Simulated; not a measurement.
**What Na(110) slab, 5 layers distorts into**

Which phase does Na(110) slab, 5 layers fall into along its unstable mode, and how much energy does it gain?

Program: an electronic-structure code. Level of theory: DFT PBEsol, scalar-relativistic, plane waves, PAW; PAW set soft_1. Results are calculated unless marked as measured.

## (1) Starting point

The cell holds 5 atoms: 5 Na. Its edges and angles: a = 3.620 Å, b = 3.620 Å, c = 47.729 Å, α = 90.0°, β = 90.0°, γ = 65.2°. It derives from Na. Vacuum lies along c.

## (2) Phonons on a q mesh

The cell comes from relaxations at this level that are not shown. Stability and thermal properties need the whole zone. Linear response on a 2×2×1 q mesh gives force constants as far as a supercell of that size would.

File input.yaml:

```yaml
crystal:
  lattice:
    - [1.9495256958, 3.0498206452, 0.0]
    - [-1.9495256958, 3.0498206452, 0.0]
    - [0.0, 0.0, 47.728533196]
  atoms:
    - { symbol: Na, position: [0.0, 0.0, 0.1352790519] }
    - { symbol: Na, position: [0.5, 0.5, 0.1982831637] }
    - { symbol: Na, position: [0.0, 0.0, 0.2615233313] }
    - { symbol: Na, position: [0.5, 0.5, 0.3247634989] }
    - { symbol: Na, position: [0.0, 0.0, 0.3877676107] }
  periodic: [true, true, false]
kpoints:
  mp_grid: { grid: [12, 12, 1] }
hamiltonian:
  xc: pbesol
  pseudopotentials: { kind: paw, paw: { folder: soft_1 }, xc_functional: pbe }
scf:
  occupations: { method: methfessel_paxton, width: 0.2 }
output:
  eigenvalues: true
phonons:
  method: dfpt
  qmesh: [2, 2, 1]
  temperatures: { t_max: 1000, t_step: 50 }
  qpath:
    path: [[0.0, 0.0, 0.0], [0.5, 0.5, 0.0], [0.64784742, 0.35215258, 0.0]]
    npoints: 10
```

Command:

```bash
$ dft run input.yaml --threads 4 --pin off --max-ram 16384MiB --backend cpu --events-out ev --progress --plain --runs-dir out
```

Numbers of over 12 decimals in the logs are rounded to 6 here.

The log of the run:

```text
Warning: crystal.symmetry: narrowed to the stabiliser of the run's FFT grids — unitary ops 8 → 4. A phonons.method: dfpt run fills in the rows of the dynamical matrix that it does not solve by its symmetry operations, which is exact only for operations that map its FFT grids onto themselves: filled in by any other, the frequencies could depend on the order in which like atoms are typed, or, by more than the grids' own error, on where the crystal sits among the grids' points. Excluded: 4 operations. The run can therefore solve more perturbations, solve them on more k-points, or both, and cost more. [rest of the remark cut]
Engine: dft, aarch64-unknown-linux-gnu
Pseudopotentials: kind: paw
Pseudopotential: Na, paw, valence charge 9, recommended cutoff 420 eV (normal), soft_1/Na.paw
Functional definition: PBEsol
  exchange = pbesol_x
  correlation = pbesol_c
Crystal: 5 atoms, lattice volume = 567.559 Å³
Basis set: ecut = 420 eV, 10979 PW (Γ), exchange–correlation on 50×50×640 points (8 copies of the dense FFT grid, shifted against one another)
Bands: 28, of which v1, the nominal top of the filled ones, is band 23 counted from 1 (22 counted from 0)
Symmetry: 8 space group operations
k-points: 43 of 144 (irreducible under 4 space group operations)
Non-local potential: Na, projectors of the file, l = 0: 3, l = 1: 2, l = 2: 1
PAW form: soft (Blöchl's): semilocal exchange-correlation on the pseudo side does not see the compensation charge
PAW frozen core: Na, regenerated for the run's functional, and the local potential with it (the file was generated under x = pbe(κ = 0.804, μ = 0.219515), c = pbe(β = 0.066725))
PAW one-centre angular grid: Na, 110 points (default); XC on 64 Gauss nodes
Initial density: superposition of atomic densities (neutral atoms: chi_scale 0, normalization atom)
Initial wavefunctions: pseudopotential atomic-orbital guess
Functional: x = pbesol(κ = 0.804, μ = 0.123457), c = pbesol(β = 0.046)
SCF iter   1: F=—  HF=-7379.187926 eV  |F-HF|=—  |Δ(HF+E_count)|=         —  Δρ=4.30e-3  dr2=1.93e0  ethr=3.10e-3  ⟨swp⟩=10.5  Hψ=6716  notcnv=0
preconditioner: auto → LDOS  [metal: Δε(μ)=0.032 eV  Ē_g=3.229 eV  σ=0.200 eV  W_gap=0.14  n_scr=26 (ndim 8)  ℏωp=3.5 eV  f_vac=0.642  D(μ)=3.06/eV (n_scr^D=14)  β→1.0]
SCF iter   2: F=—  HF=-7378.995503 eV  |F-HF|=—  |Δ(HF+E_count)|=   1.92e-1  S|Δr|=    0.00e0  Δρ=2.87e-3  dr2=2.96e-2  ethr=3.10e-3  ⟨swp⟩=2.5  Hψ=1762  notcnv=0  defer=17
SCF iter   3: F=—  HF=-7378.994244 eV  |F-HF|=—  |Δ(HF+E_count)|=   1.26e-3  S|Δr|=    0.00e0  Δρ=2.03e-3  dr2=1.16e-2  ethr=6.59e-5  ⟨swp⟩=2.0  Hψ=2249  notcnv=0  defer=17
SCF iter   4: F=—  HF=-7378.987522 eV  |F-HF|=—  |Δ(HF+E_count)|=   6.72e-3  S|Δr|=    0.00e0  Δρ=1.79e-4  dr2=5.44e-4  ethr=2.58e-5  ⟨swp⟩=2.0  Hψ=2075  notcnv=0  defer=17
SCF iter   5: F=—  HF=-7378.987569 eV  |F-HF|=—  |Δ(HF+E_count)|=   4.64e-5  S|Δr|=    0.00e0  Δρ=3.74e-5  dr2=3.23e-5  ethr=1.21e-6  ⟨swp⟩=1.9  Hψ=1323  notcnv=0  defer=17
SCF iter   6: F=—  HF=-7378.987575 eV  |F-HF|=—  |Δ(HF+E_count)|=   6.30e-6  S|Δr|=    0.00e0  Δρ=9.25e-6  dr2=1.91e-6  ethr=7.18e-8  ⟨swp⟩=1.9  Hψ=1312  notcnv=0  defer=17
SCF iter   7: F=—  HF=-7378.987613 eV  |F-HF|=—  |Δ(HF+E_count)|=   3.76e-5  S|Δr|=    0.00e0  Δρ=3.24e-6  dr2=7.39e-8  ethr=4.24e-9  ⟨swp⟩=2.0  Hψ=1337  notcnv=0  defer=15
SCF iter   8: F=—  HF=-7378.987613 eV  |F-HF|=—  |Δ(HF+E_count)|=   9.95e-8  S|Δr|=    0.00e0  Δρ=2.41e-6  dr2=1.61e-8  ethr=1.64e-10  ⟨swp⟩=2.5  Hψ=2041  notcnv=0  defer=15
SCF iter   9: F=—  HF=-7378.987613 eV  |F-HF|=—  |Δ(HF+E_count)|=   6.93e-9  S|Δr|=    0.00e0  Δρ=3.01e-7  dr2=4.68e-10  ethr=3.57e-11  ⟨swp⟩=2.0  Hψ=1982  notcnv=0  defer=15
SCF iter  10: F=—  HF=-7378.987613 eV  |F-HF|=—  |Δ(HF+E_count)|=   3.98e-9  S|Δr|=    0.00e0  Δρ=4.47e-8  dr2=2.35e-11  ethr=1.04e-12  ⟨swp⟩=2.2  Hψ=2043  notcnv=0  defer=15
SCF iter  11: F=-7378.987613 eV  HF=-7378.987613 eV  |F-HF|=1.09e-10  |Δ(HF+E_count)|=  2.78e-10  S|Δr|=    0.00e0  Δρ=7.11e-9  dr2=3.26e-13  ethr=1.00e-12  ⟨swp⟩=12.0  Hψ=6408  notcnv=0
SCF 1 converged in 11 iterations: F = -7378.987613 eV  dr2 = 3.26e-13
  greatest PAW one-centre occupation: 0.999 electrons in one spin orbital (limit 2), on the Na atom at site 4 (counted from 0), in its partial waves of l = 0
phonons: the bands overlap, so this run is a metal and interpolates without the dipole-dipole term. If the crystal is really an insulator or semiconductor, its LO-TO splitting is missing
NSCF: frozen V_eff on 43 k-points
WARN: eigensolver did not converge (k=25): 1 band(s) unlocked after 2 eigensolves, warm-restarted (20 sweeps on the last) at ethr=1.18e-12 eV (storage-precision floor; scheduled 1.00e-12 eV) (lowest unlocked band 27, counted from 0; max residual 9.19e-6 eV among the unlocked bands, 9.19e-6 eV over every band; other slots of this pass that fall short are told together in one closing line; warning suppressed until the next SCF loop or pass starts)
WARN: eigensolver did not converge in 4 slots of this pass, the one above among them; of largest residual over every band (k=29): 1 band(s) unlocked (lowest unlocked band 27, counted from 0; max residual 4.13e-5 eV among the unlocked bands, 4.13e-5 eV over every band); of lowest unlocked band (k=25): band 27
NSCF: frozen V_eff on 43 k-points
DFPT response loops at q = (0, 0, 0) (fractional): preconditioner auto → none (partly filled bands, converged f_vac=0.650); β = 0.50; Broyden in place of MSR1
NSCF: frozen V_eff on 148 k-points
DFPT response loops at q = (0, -0.5, 0) (fractional): mixed as the last ones told, above
NSCF: frozen V_eff on 86 k-points
DFPT response loops at q = (-0.5, -0.5, 0) (fractional): mixed as the last ones told, above
SCF converged after 11 iterations
Stability not checked: this state was not tested for a lower state beside it, because cold or Methfessel-Paxton smearing, or corrected tetrahedra, fill the levels in a way that the test cannot read (fill_not_monotonic; see scf.lower_state_search)
Free energy (F): -7378.987613 eV
Harris-Foulkes:  -7378.987613 eV  (|F-HF|=1.09e-10)
Internal energy: -7378.987279 eV  (E = F + TS)
E sigma→0 (E₀):  -7378.987529 eV
Entropy (-TS):   -0.000333 eV (-0.067 meV/atom)
Fermi energy:    -2.936041 eV
--- Per-component energies (eV) ---
  E_band       = -1412.290737
  E_kinetic    = 564.738192
  E_local      = -115726.548129  (includes V_loc(G=0)·N_el)
  E_nonlocal   = 1393.190070
  E_hartree    = 56538.434697
  E_xc         = -177.961560
  E_vxc        = -230.083401  (∫ρ·V_xc dr)
  E_paw        = -1418.369212  (= ΣΔE_a)
  E_vpaw       = -490.456860  (= ΣTr[D̂ρ^β])
  E_aug_tail   = 0.000105  (compensation charges beyond the density's cutoff)
  E_ewald      = 51447.255089
  E_core_change = 0.273469  (= ΣΔE_core)
  E_smearing   = -0.000333  (= −TS)
  E_closure    = 0.000000  (closes the sum)
  Σ components = -7378.987613   (vs F -7378.987613, Δ=0.00e0)
--- Band table (eV; the first three rows and the last of 43) ---
  k-point 0: bands = [... 19 lower, -27.6861, -6.1511, -5.7906, -5.1551, -4.2916, -3.2581, -2.3495, -1.0770, ... 1 higher]
  k-point 1: bands = [... 19 lower, -27.6871, -6.0514, -5.6915, -5.0569, -4.1945, -3.1623, -2.2587, -0.9826, ... 1 higher]
  k-point 2: bands = [... 19 lower, -27.6891, -5.7534, -5.3952, -4.7633, -3.9043, -2.8762, -1.9860, -0.7031, ... 1 higher]
  k-point 42: bands = [... 19 lower, -27.6965, -2.3388, -2.0214, -1.8821, -1.5161, -1.4428, -0.8867, -0.6319, ... 1 higher]
--- Phonons (Γ-DFPT): 15 representative perturbations + reference (Σ response iterations 63) ---
  ASR residual: 2.510e-5 → 0.000e0 eV/Å²; symmetrization residual: 8.411e-6 eV/Å²
  The last average, over the group as it would stand without the narrowing to the FFT grids, took up to 1.659e-6 eV/Å² of the zone centre's force constants
  ASR residual per site (eV/Å²): 1.79e-5 2.50e-5 1.22e-5 2.51e-5 1.23e-5
  Γ frequencies (cm⁻¹): -23.85 -20.41 -14.76 -7.65 0.00 0.00 0.00 25.55 42.83 49.00 67.45 78.58 78.62 107.31 129.68
--- Phonons (arbitrary-q DFPT): 3 irreducible q on the 2×2×1 mesh ---
  q = [0.0000, 0.0000, 0.0000] (star 1, of the zone-centre solve; hermiticity 2.16e-5, symmetrization 5.37e-12, taken by the last average 2.13e-6): -23.85 -20.41 -14.76 -7.65 -0.00 -0.00 0.00 25.55 42.83 49.00 67.45 78.58 78.62 107.31 129.68
  q = [0.0000, -0.5000, 0.0000] (star 2, 15 solved perturbations on 74 of 144 k-point pairs; hermiticity 3.03e-5, symmetrization 5.02e-8, taken by the last average 5.28e-6): 43.10 47.24 51.69 56.22 63.09 76.24 77.69 91.41 92.85 93.44 123.75 127.17 128.12 131.95 133.59
  q = [-0.5000, -0.5000, 0.0000] (star 1, 15 solved perturbations on 43 of 144 k-point pairs; hermiticity 2.35e-5, symmetrization 2.45e-8, taken by the last average 4.17e-6): -24.52 30.88 75.60 80.97 86.93 97.13 105.70 107.94 115.47 126.29 126.40 128.00 128.04 132.45 134.49
  sum rule: each row above includes the acoustic sum rule's correction from the zone centre's row sums; it moved no ω² by more than (0.54 cm⁻¹)²
  mesh force constants: q→R imaginary residual 9.99e-18; ASR residual 2.510e-5 → 0.000e0 eV/Å²; symmetrization residual 5.551e-17 eV/Å²
  interpolated dispersion: 21 rows × 15 modes
  density of states and harmonic sums: on the 20×20×1 q-mesh, interpolated from the force constants of a 2×2×1 supercell (no non-analytic term)
  largest difference from the sums on the solved wave vectors: F 4.15e-1 eV, S 5.65e-4 and C_V 1.50e-4 eV/K
  zero-point energy: 0.077824 eV/cell   skipped modes (ω ≤ 0): 38, of them read as no rigid motion or as one in doubt: 35 (2.475e-1 modes/cell left out, lowest -24.52 cm⁻¹)   left out of the sums: 1.70e-2 of the cell's modes: C_V's classical limit lies that fraction below 3 k_B per atom; for a crystal, a wire or a layer, F and S can be off by more, and a phonons.interpolated_qmesh denser along its periods is the remedy for the sampling
```

It took 24 min on 4 threads of Arm Neoverse V1, shared host; peak memory 3.2 GiB.

Numbers from this step:

```
gap on the k-mesh                                       : 0 eV
sum-rule residual before enforcement                    : 2.51e-5 eV/Å²
lowest frequency on the path                            : -24.52 cm⁻¹
point group                                             : mmm
highest frequency on the path or at a solved wavevector : 134.5 cm⁻¹
area per atom                                           : 2.378 Å²
highest optical mode at the zone centre (no LO-TO term) : 129.7 cm⁻¹
lowest optical zone-centre mode                         : -23.85 cm⁻¹
lowest mode on the q mesh (acoustic modes at Γ apart)   : -24.52 cm⁻¹
```

Frequencies (cm⁻¹) solved at each irreducible wavevector; negative means imaginary. Frequencies by wavevector, by row:

```csv
q in reciprocal lattice units,star,mode 1,mode 2,mode 3,mode 4,mode 13,mode 14,mode 15
0 0 0,1,-23.9,-20.4,-14.8,-7.7,78.6,107.3,129.7
0 -0.5 0,2,43.1,47.2,51.7,56.2,128.1,131.9,133.6
-0.5 -0.5 0,1,-24.5,30.9,75.6,81,128,132.4,134.5
```

Interpolated from a 2×2×1 q mesh, rough between the solved points. Phonon branches along the path, in cm⁻¹:

```csv
point,branch 1,branch 2,branch 3,branch 4,branch 12,branch 13,branch 14,branch 15
Γ,-24,-20,-15,-8,79,79,107,130
halfway,-17,38,57,64,95,99,106,128
Y,-24,31,76,81,128,128,132,134
halfway,14,34,70,87,125,125,129,131
C0,45,48,65,84,118,120,124,125
```

Symmetry leaves 3 wavevectors to solve. The lowest mode among them, the acoustic zeros apart, lies at q = (-0.5, -0.5, 0) and is imaginary, 24.5i cm⁻¹, so the energy falls along it.

## (3) The mode frozen in, largest atomic shift 0 Å

The mode followed lies at q = (-0.5, -0.5, 0) with frequency 24.5i cm⁻¹, the softest among the wavevectors solved. At small amplitude the distorted cell has space group no. 59 by a symmetry search on the positions. The undistorted cell that holds it gives the zero of energy on the same k mesh.

System of this step: Na(110) slab, 5 layers. The cell holds 10 atoms: 10 Na. Cell: a = 3.899 Å, b = 6.100 Å, c = 47.729 Å, α = 90.0°, β = 90.0°, γ = 90.0°. It derives from Na. Vacuum lies along c.

File input.yaml:

```yaml
crystal:
  lattice:
    - [3.8990513916, 0.0, 0.0]
    - [0.0, 6.0996412903, 0.0]
    - [0.0, 0.0, 47.728533196]
  atoms:
    - { symbol: Na, position: [0.0, 0.0, 0.1352790519] }
    - { symbol: Na, position: [0.5, 0.5, 0.1352790519] }
    - { symbol: Na, position: [0.0, 0.5, 0.1982831637] }
    - { symbol: Na, position: [0.5, 0.0, 0.1982831637] }
    - { symbol: Na, position: [0.0, 0.0, 0.2615233313] }
    - { symbol: Na, position: [0.5, 0.5, 0.2615233313] }
    - { symbol: Na, position: [0.0, 0.5, 0.3247634989] }
    - { symbol: Na, position: [0.5, 0.0, 0.3247634989] }
    - { symbol: Na, position: [0.0, 0.0, 0.3877676107] }
    - { symbol: Na, position: [0.5, 0.5, 0.3877676107] }
  periodic: [true, true, false]
kpoints:
  mp_grid: { grid: [10, 6, 1] }
hamiltonian:
  xc: pbesol
  pseudopotentials: { kind: paw, paw: { folder: soft_1 }, xc_functional: pbe }
scf:
  occupations: { method: methfessel_paxton, width: 0.2 }
output:
  forces: true
  stress: true
  eigenvalues: true
```

The log of the run:

```text
[...]
Crystal: 10 atoms, lattice volume = 1135.119 Å³
Basis set: ecut = 420 eV, 22235 PW (Γ), exchange–correlation on 54×90×640 points (8 copies of the dense FFT grid, shifted against one another)
Bands: 55, of which v1, the nominal top of the filled ones, is band 45 counted from 1 (44 counted from 0)
Symmetry: 16 space group operations
[...]
k-points: 24 of 60
[...]
k-point 1: bands = [... 41 lower, -5.6478, -5.0221, -4.1618, -3.3220, -3.1288, -2.9663, -2.3663, -2.2271, ... 6 higher]
  k-point 2: bands = [... 41 lower, -5.3042, -4.6817, -4.3155, -3.9529, -3.8250, -3.3424, -2.7960, -2.5005, ... 6 higher]
  k-point 23: bands = [... 41 lower, -2.6748, -2.6670, -2.6670, -2.3536, -2.3536, -2.3101, -2.3101, -1.9426, ... 6 higher]
  ° read free of the cell's end (the report's vacuum.weakly_bound_levels)
[key lines of the parts left out:]
SCF converged after 8 iterations
Free energy (F): -14757.998332 eV
Fermi energy:    -2.919507 eV
P = ½ c Tr σ = 0.0185 N/m
```

It took 26 s on 4 threads; peak memory 2.2 GiB.

This step gave:

```
energy from the undistorted cell : 0 meV/atom
```

## (4) The mode frozen in, largest atomic shift 0.32 Å

The atoms are moved along the unstable eigenvector, the largest shift by 0.32 Å, with the cell fixed.

The program solves this slab on a cell height of its own, 49.1 Å, in place of the one typed.

File input.yaml:

```yaml
crystal:
  lattice:
    - [3.8990513916, 0.0, 0.0]
    - [0.0, 6.0996412903, 0.0]
    - [0.0, 0.0, 47.728533196]
  atoms:
    - { symbol: Na, position: [0.0, 0.0, 0.1415622085] }
    - { symbol: Na, position: [0.5, 0.5, 0.1289958953] }
    - { symbol: Na, position: [0.0, 0.5, 0.1915785789] }
    - { symbol: Na, position: [0.5, 0.0, 0.2049877486] }
    - { symbol: Na, position: [0.0, 0.0, 0.2681344626] }
    - { symbol: Na, position: [0.5, 0.5, 0.2549122] }
    - { symbol: Na, position: [0.0, 0.5, 0.318058914] }
    - { symbol: Na, position: [0.5, 0.0, 0.3314680837] }
    - { symbol: Na, position: [0.0, 0.0, 0.3940507673] }
    - { symbol: Na, position: [0.5, 0.5, 0.3814844541] }
  periodic: [true, true, false]
kpoints:
  mp_grid: { grid: [10, 6, 1] }
hamiltonian:
  xc: pbesol
  pseudopotentials: { kind: paw, paw: { folder: soft_1 }, xc_functional: pbe }
scf:
  occupations: { method: methfessel_paxton, width: 0.2 }
output:
  forces: true
  stress: true
  eigenvalues: true
  write_density: true
  write_potential: true
  elf: true
  volumetric_format: npy
```

The log of the run:

```text
[...]
k-point 1: bands = [... 41 lower, -5.5922, -4.9682, -4.1132, -3.2692, -3.1048, -2.9027, -2.3172, -2.1740, ... 6 higher]
  k-point 2: bands = [... 41 lower, -5.2492, -4.6295, -4.2640, -3.8960, -3.7799, -3.2810, -2.7736, -2.4361, ... 6 higher]
  k-point 23: bands = [... 41 lower, -2.6210, -2.6146, -2.6146, -2.2965, -2.2965, -2.2550, -2.2550, -1.8806, ... 6 higher]
  ° read free of the cell's end (the report's vacuum.weakly_bound_levels)
[key lines of the parts left out:]
SCF converged after 8 iterations
Free energy (F): -14758.009374 eV
Fermi energy:    -2.870237 eV
P = ½ c Tr σ = -0.2061 N/m
```

Elapsed: 39 s, on 4 threads; peak memory 2.3 GiB.

This step gave:

* energy from the undistorted cell: -1.089 meV/atom

The energy, extrapolated to zero smearing, is -1.09 meV/atom against the undistorted cell.

## (5) Energy along the mode, all amplitudes (two of the runs are shown above)

An imaginary frequency means negative curvature, so the energy should fall and then rise again as anharmonic terms take over.

Numbers from this step:

* depth at the lowest point sampled: 1.089 meV/atom
* largest atomic shift at that point: 0.32 Å

Energy from the parent against largest atomic shift:

```csv
largest atomic shift (Å),energy from the parent (meV/atom)
0.000,0
0.040,-0.037
0.080,-0.143
0.140,-0.405
0.220,-0.826
0.320,-1.09
0.450,0.038
0.600,5.24
```

Displacement at unit largest shift by atom:

```csv
atom,x (Å),y (Å),z (Å),size
Na1,0.00,0.00,0.94,0.94
Na2,0.00,0.00,-0.94,0.94
Na3,0.00,0.00,-1.00,1.00
Na4,0.00,0.00,1.00,1.00
Na5,0.00,0.00,0.99,0.99
Na6,0.00,0.00,-0.99,0.99
Na7,0.00,0.00,-1.00,1.00
Na8,0.00,0.00,1.00,1.00
Na9,0.00,0.00,0.94,0.94
Na10,0.00,0.00,-0.94,0.94
```

The lowest of the steps tried is at 0.32 Å, 1.09 meV/atom below the parent; the bottom of the well need not coincide with a step.

(Part 1 of 2 ends here.)

[Logs are printed without paths, hosts, clocks, repeated set-up lines and the standing remarks that a program may print on its own settings, such as how far it seeks lower states.]

[Hosts, paths, dates, database ids (printed as entryN), source tags and the programs' standing remarks are cut or masked in the printed files.]
